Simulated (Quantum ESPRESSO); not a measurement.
# CrO2: valence-band photoemission, part 5 of 22

Aim: the valence spectrum of CrO2 from He I to hard X-rays, and which orbitals make each feature.

Quantum ESPRESSO 7.5; DFT, LDA, plane waves, ultrasoft GBRV pseudopotentials, scalar-relativistic (the session's first sound run).

So far. Step 4 (Projected DOS and spectra): At the Fermi level the DOS is 1.79 states/eV a cell, and on the broadened curves Cr 3d holds 67 % of the total there. Step 5 (The base run: bands): Of the bands kept, 3 cross the Fermi level on this path, both spins counted.

### 6. With a Hubbard U: self-consistent run

This step: DFT, LDA+U, plane waves, ultrasoft GBRV pseudopotentials, scalar-relativistic (Quantum ESPRESSO 7.5).

Semilocal functionals spread d and f electrons too much; a Hubbard U localises them.

Input file scf.in:

```
&control
  calculation = 'scf'
  prefix = 'pes'
  outdir = './tmp'
  pseudo_dir = './pp'
  tprnfor = .true.
  tstress = .true.
/
&system
  ibrav = 0
  nat = 6
  ntyp = 2
  ecutwfc = 40.0
  ecutrho = 200.0
  occupations = 'smearing'
  nbnd = 44
  smearing = 'fd'
  degauss = 0.00147
  nspin = 2
  starting_magnetization(1) = 0.214
/
&electrons
  conv_thr = 3.6e-08
  mixing_beta = 0.3
  electron_maxstep = 120
/
ATOMIC_SPECIES
Cr 51.9961 cr_lda_v1.5.uspp.F.UPF
O 15.9990 o_lda_v1.2.uspp.F.UPF
CELL_PARAMETERS angstrom
 4.421000000 0.000000000 0.000000000
 0.000000000 4.421000000 0.000000000
 0.000000000 0.000000000 2.917000000
ATOMIC_POSITIONS crystal
Cr 0.500000000 0.500000000 0.500000000
Cr 0.000000000 0.000000000 0.000000000
O 0.801000000 0.199000000 0.500000000
O 0.699000000 0.699000000 0.000000000
O 0.199000000 0.801000000 0.500000000
O 0.301000000 0.301000000 0.000000000
K_POINTS automatic
6 6 8 0 0 0
HUBBARD (ortho-atomic)
U Cr-3d 3.7
```

Run with:

```sh
$ OMP_NUM_THREADS=1 mpirun -n 4 pw.x -nk 4 -in scf.in > scf.out
```

Log:

```text
[banner, memory and clock lines left out]
Program PWSCF v.7.5 starts

          URL

     Message from routine setup:
     using ibrav=0 with symmetry is DISCOURAGED, use correct ibrav instead

     G-vector sticks info

     bravais-lattice index     =            0
     lattice parameter (alat)  =       8.3545  a.u.
     unit-cell volume          =     384.7460 (a.u.)^3
     number of atoms/cell      =            6
     number of atomic types    =            2
     number of electrons       =        52.00
     number of Kohn-Sham states=           44
     kinetic-energy cutoff     =      40.0000  Ry
     charge density cutoff     =     200.0000  Ry
     scf convergence threshold =      3.6E-08
     mixing beta               =       0.3000
     number of iterations used =            8  plain     mixing
     Exchange-correlation= SLA  PZ   NOGX NOGC
                           (   1   1   0   0   0   0   0)
     Hubbard projectors: ortho-atomic
     Hubbard parameters of DFT+U (Dudarev formulation) in eV:
     U(Cr-3d) =  3.7000

     Internal variables: lda_plus_u =T, lda_plus_u_kind = 0

     Internal variables: orbital_resolved =F, hub_pot_fix =F, apply_U = F

     celldm(1)=   8.354479  celldm(2)=   0.000000  celldm(3)=   0.000000
     celldm(4)=   0.000000  celldm(5)=   0.000000  celldm(6)=   0.000000

     crystal axes: (cart. coord. in units of alat)
               a(1) = (   1.000000   0.000000   0.000000 )
               a(2) = (   0.000000   1.000000   0.000000 )
               a(3) = (   0.000000   0.000000   0.659805 )

     reciprocal axes: (cart. coord. in units 2 pi/alat)
               b(1) = (  1.000000  0.000000  0.000000 )
               b(2) = (  0.000000  1.000000  0.000000 )
               b(3) = (  0.000000  0.000000  1.515598 )

     PseudoPot. # 1 for Cr read from file:
     ./pp/cr_lda_v1.5.uspp.F.UPF
     Pseudo is Ultrasoft + core correction, Zval = 14.0
     Generated by new atomic code, or converted to UPF format
     Using radial grid of  857 points,  6 beta functions with:
                l(1) =   0
                l(2) =   0
                l(3) =   1
                l(4) =   1
                l(5) =   2
                l(6) =   2
     Q(r) pseudized with  8 coefficients,  rinner =    0.950   0.950   0.950
                                                       0.950   0.950

     PseudoPot. # 2 for O  read from file:
     ./pp/o_lda_v1.2.uspp.F.UPF
     Pseudo is Ultrasoft + core correction, Zval =  6.0
     Generated by new atomic code, or converted to UPF format
     Using radial grid of  737 points,  5 beta functions with:
                l(1) =   0
                l(2) =   0
                l(3) =   1
                l(4) =   1
                l(5) =   2
     Q(r) pseudized with  8 coefficients,  rinner =    0.900   0.900   0.900
                                                       0.900   0.900

     atomic species   valence    mass     pseudopotential
     Cr               14.00    51.99610     Cr( 1.00)
     O                 6.00    15.99900     O ( 1.00)

     Starting magnetic structure
     atomic species   magnetization
     Cr              0.214
     O               0.000

     16 Sym. Ops., with inversion, found ( 8 have fractional translation)

   Cartesian axes

     site n.     atom                  positions (alat units)
         1        Cr     tau(   1) = (   0.5000000   0.5000000   0.3299027  )
         2        Cr     tau(   2) = (   0.0000000   0.0000000   0.0000000  )
         3        O      tau(   3) = (   0.8010000   0.1990000   0.3299027  )
         4        O      tau(   4) = (   0.6990000   0.6990000   0.0000000  )
         5        O      tau(   5) = (   0.1990000   0.8010000   0.3299027  )
         6        O      tau(   6) = (   0.3010000   0.3010000   0.0000000  )

     number of k points=    50  Fermi-Dirac smearing, width (Ry)=  0.0015
                       cart. coord. in units 2pi/alat
        k(    1) = (   0.0000000   0.0000000   0.0000000), wk =   0.0034722
        k(    2) = (   0.0000000   0.0000000   0.1894498), wk =   0.0069444
        k(    3) = (   0.0000000   0.0000000   0.3788996), wk =   0.0069444
        k(    4) = (   0.0000000   0.0000000   0.5683493), wk =   0.0069444
        k(    5) = (   0.0000000   0.0000000  -0.7577991), wk =   0.0034722
        k(    6) = (   0.0000000   0.1666667   0.0000000), wk =   0.0138889
        k(    7) = (   0.0000000   0.1666667   0.1894498), wk =   0.0277778
        k(    8) = (   0.0000000   0.1666667   0.3788996), wk =   0.0277778
        k(    9) = (   0.0000000   0.1666667   0.5683493), wk =   0.0277778
        k(   10) = (   0.0000000   0.1666667  -0.7577991), wk =   0.0138889
        k(   11) = (   0.0000000   0.3333333   0.0000000), wk =   0.0138889
        k(   12) = (   0.0000000   0.3333333   0.1894498), wk =   0.0277778
        k(   13) = (   0.0000000   0.3333333   0.3788996), wk =   0.0277778
        k(   14) = (   0.0000000   0.3333333   0.5683493), wk =   0.0277778
        k(   15) = (   0.0000000   0.3333333  -0.7577991), wk =   0.0138889
        k(   16) = (   0.0000000  -0.5000000   0.0000000), wk =   0.0069444
[...]
k(   43) = (   0.3333333  -0.5000000   0.3788996), wk =   0.0277778
        k(   44) = (   0.3333333  -0.5000000   0.5683493), wk =   0.0277778
        k(   45) = (   0.3333333  -0.5000000  -0.7577991), wk =   0.0138889
        k(   46) = (  -0.5000000  -0.5000000   0.0000000), wk =   0.0034722
        k(   47) = (  -0.5000000  -0.5000000   0.1894498), wk =   0.0069444
        k(   48) = (  -0.5000000  -0.5000000   0.3788996), wk =   0.0069444
        k(   49) = (  -0.5000000  -0.5000000   0.5683493), wk =   0.0069444
        k(   50) = (  -0.5000000  -0.5000000  -0.7577991), wk =   0.0034722

     Dense  grid:    18381 G-vectors     FFT dimensions: (  40,  40,  30)

     Smooth grid:    13155 G-vectors     FFT dimensions: (  36,  36,  24)

     Check: negative core charge=   -0.000010
     Generating pointlists ...
     new r_m :   0.1756 (alat units)  1.4670 (a.u.) for type    1
     new r_m :   0.1756 (alat units)  1.4670 (a.u.) for type    2

     Initial potential from superposition of free atoms

     starting charge      50.0000, renormalised to      52.0000

     negative rho (up, down):  2.348E-03 1.511E-03

     STARTING HUBBARD OCCUPATIONS:

     =================== HUBBARD OCCUPATIONS ===================
     ------------------------ ATOM    1 ------------------------
     Tr[ns(  1)] (up, down, total) =   3.40000  0.00000  3.40000
[...]
iteration #  3     ecut=    40.00 Ry     beta= 0.30
     Davidson diagonalization with overlap
     ethr =  1.63E-03,  avg # of iterations =  1.0

     negative rho (up, down):  0.000E+00 4.501E-03

     total energy              =    -479.90769289 Ry
     estimated scf accuracy    <       0.13892422 Ry

     total magnetization       =     4.00 Bohr mag/cell
     absolute magnetization    =     5.31 Bohr mag/cell

     iteration #  4     ecut=    40.00 Ry     beta= 0.30
     Davidson diagonalization with overlap
     ethr =  2.67E-04,  avg # of iterations =  2.1

     negative rho (up, down):  0.000E+00 4.804E-03

     total energy              =    -479.92643028 Ry
     estimated scf accuracy    <       0.20166248 Ry

     total magnetization       =     4.00 Bohr mag/cell
     absolute magnetization    =     5.94 Bohr mag/cell

     iteration #  5     ecut=    40.00 Ry     beta= 0.30
     Davidson diagonalization with overlap
     ethr =  2.67E-04,  avg # of iterations =  1.0

     negative rho (up, down):  0.000E+00 5.309E-03

     total energy              =    -479.95367479 Ry
     estimated scf accuracy    <       0.00586523 Ry

     total magnetization       =     4.00 Bohr mag/cell
     absolute magnetization    =     5.65 Bohr mag/cell

     iteration #  6     ecut=    40.00 Ry     beta= 0.30
     Davidson diagonalization with overlap
     ethr =  1.13E-05,  avg # of iterations =  3.2

     negative rho (up, down):  0.000E+00 5.326E-03

     total energy              =    -479.95449288 Ry
     estimated scf accuracy    <       0.00026246 Ry

     total magnetization       =     4.00 Bohr mag/cell
     absolute magnetization    =     5.75 Bohr mag/cell

     iteration #  7     ecut=    40.00 Ry     beta= 0.30
     Davidson diagonalization with overlap
     ethr =  5.05E-07,  avg # of iterations =  3.0

     negative rho (up, down):  0.000E+00 5.326E-03

     total energy              =    -479.95453903 Ry
     estimated scf accuracy    <       0.00008263 Ry

     total magnetization       =     4.00 Bohr mag/cell
     absolute magnetization    =     5.75 Bohr mag/cell

     iteration #  8     ecut=    40.00 Ry     beta= 0.30
     Davidson diagonalization with overlap
     ethr =  1.59E-07,  avg # of iterations =  1.8

     negative rho (up, down):  0.000E+00 5.328E-03

     total energy              =    -479.95456432 Ry
     estimated scf accuracy    <       0.00001048 Ry

     total magnetization       =     4.00 Bohr mag/cell
     absolute magnetization    =     5.77 Bohr mag/cell

     iteration #  9     ecut=    40.00 Ry     beta= 0.30
     Davidson diagonalization with overlap
     ethr =  2.02E-08,  avg # of iterations =  1.3

     negative rho (up, down):  0.000E+00 5.329E-03

     total energy              =    -479.95456666 Ry
     estimated scf accuracy    <       0.00000288 Ry

     total magnetization       =     4.00 Bohr mag/cell
     absolute magnetization    =     5.78 Bohr mag/cell

     iteration # 10     ecut=    40.00 Ry     beta= 0.30
     Davidson diagonalization with overlap
     ethr =  5.54E-09,  avg # of iterations =  2.0

     negative rho (up, down):  0.000E+00 5.331E-03

     total energy              =    -479.95456799 Ry
     estimated scf accuracy    <       0.00000027 Ry

     total magnetization       =     4.00 Bohr mag/cell
     absolute magnetization    =     5.79 Bohr mag/cell

     iteration # 11     ecut=    40.00 Ry     beta= 0.30
     Davidson diagonalization with overlap
     ethr =  5.21E-10,  avg # of iterations =  1.8

     negative rho (up, down):  0.000E+00 5.331E-03

     total energy              =    -479.95456809 Ry
     estimated scf accuracy    <       0.00000008 Ry

     total magnetization       =     4.00 Bohr mag/cell
     absolute magnetization    =     5.79 Bohr mag/cell

     iteration # 12     ecut=    40.00 Ry     beta= 0.30
     Davidson diagonalization with overlap
     ethr =  1.58E-10,  avg # of iterations =  1.2

     negative rho (up, down):  0.000E+00 5.332E-03

     Magnetic moment per site  (integrated on atomic sphere of radius R)
     atom   1 (R=0.176)  charge= 10.5205  magn=  1.9695
     atom   2 (R=0.176)  charge= 10.5205  magn=  1.9695
     atom   3 (R=0.176)  charge=  5.2022  magn= -0.2009
     atom   4 (R=0.176)  charge=  5.2022  magn= -0.2009
     atom   5 (R=0.176)  charge=  5.2022  magn= -0.2009
     atom   6 (R=0.176)  charge=  5.2022  magn= -0.2009

     End of self-consistent calculation

     =================== HUBBARD OCCUPATIONS ===================
     ------------------------ ATOM    1 ------------------------
     Tr[ns(  1)] (up, down, total) =   3.27096  0.79694  4.06790
     Atomic magnetic moment for atom   1 =   2.47402
     SPIN  1
     eigenvalues:
[...]
eigenvectors (columns):
[...]
occupation matrix ns (before diag.):
[...]
SPIN  2
     eigenvalues:
[...]
eigenvectors (columns):
[...]
occupation matrix ns (before diag.):
[...]
------------------------ ATOM    2 ------------------------
     Tr[ns(  2)] (up, down, total) =   3.27096  0.79694  4.06790
     Atomic magnetic moment for atom   2 =   2.47402
     SPIN  1
     eigenvalues:
[...]
eigenvectors (columns):
[...]
occupation matrix ns (before diag.):
[...]
SPIN  2
     eigenvalues:
[...]
eigenvectors (columns):
[...]
-0.000 -0.707  0.000 -0.707  0.000
       0.000  0.000  1.000 -0.000 -0.000
       0.531  0.000  0.000  0.000  0.847
     occupation matrix ns (before diag.):
       0.123 -0.000 -0.000  0.000 -0.086
      -0.000  0.177 -0.079  0.000  0.000
      -0.000 -0.079  0.177  0.000  0.000
       0.000  0.000  0.000  0.114 -0.000
      -0.086  0.000  0.000 -0.000  0.207

     Number of occupied Hubbard levels =    8.1358

     Number of k-points >= 100: set verbosity='high' to print the bands.

     the Fermi energy is    10.0176 ev

!    total energy              =    -479.95456812 Ry
     estimated scf accuracy    <       0.00000001 Ry
     smearing contrib. (-TS)   =      -0.00009730 Ry
     internal energy E=F+TS    =    -479.95447083 Ry

     The total energy is F=E-TS. E is the sum of the following terms:
     one-electron contribution =    -203.03646483 Ry
     hartree contribution      =     127.23313952 Ry
     xc contribution           =     -72.91463065 Ry
     ewald contribution        =    -331.63635338 Ry
     Hubbard energy            =       0.39983851 Ry

     total magnetization       =     4.00 Bohr mag/cell
     absolute magnetization    =     5.79 Bohr mag/cell

     convergence has been achieved in  12 iterations

     negative rho (up, down):  0.000E+00 5.332E-03

     Forces acting on atoms (cartesian axes, Ry/au):

     atom    1 type  1   force =     0.00000000    0.00000000   -0.00000000
     atom    2 type  1   force =     0.00000000    0.00000000   -0.00000000
     atom    3 type  2   force =     0.00329816   -0.00329816    0.00000000
     atom    4 type  2   force =    -0.00329816   -0.00329816    0.00000000
     atom    5 type  2   force =    -0.00329816    0.00329816    0.00000000
     atom    6 type  2   force =     0.00329816    0.00329816    0.00000000

     Total force =     0.009329     Total SCF correction =     0.000047

     Computing stress (Cartesian axis) and pressure

     negative rho (up, down):  0.000E+00 5.332E-03
          total   stress  (Ry/bohr**3)                   (kbar)     P=      -57.83
  -0.00041624   0.00000000   0.00000000          -61.23        0.00        0.00
   0.00000000  -0.00041624   0.00000000            0.00      -61.23        0.00
   0.00000000   0.00000000  -0.00034686            0.00        0.00      -51.03

     XML data file, charge density, pseudopotentials, collected wavefunctions

                                        0.00s GPU  (     978 calls)

     Hubbard U routines
```

Wall time 46 s (4 MPI ranks of Arm Neoverse V1, shared host); 3 min of CPU time.

This step gave:

| Quantity | Value |
| --- | --- |
| free energy | -6530.1146 eV |
| Fermi energy | 10.02 eV |
| pressure | -5.783 GPa |
| absolute magnetization | 5.79 μB |
| site moments | 1.970, 1.970, -0.2009, -0.2009, -0.2009, -0.2009 μB |

The cell carries a net spin moment of 4.00 μB and an absolute one of 5.79 μB.

(Part 5 of 22 ends here.)

[Logs are printed without paths, hosts, clocks, repeated set-up lines and the standing remarks that a program may print on its own settings, such as how far it seeks lower states.]

[Hosts, paths, dates, database ids (printed as entryN), source tags and the programs' standing remarks are cut or masked in the printed files.]

[Maps of the electrostatic potential energy from the unnamed code leave out the sawtooth potential of an applied field or a dipole correction, so their vacuum need not be flat; work functions include it.]

[Peak lists hold at most the 14 tallest peaks of each spectrum; further lines can be left out.]
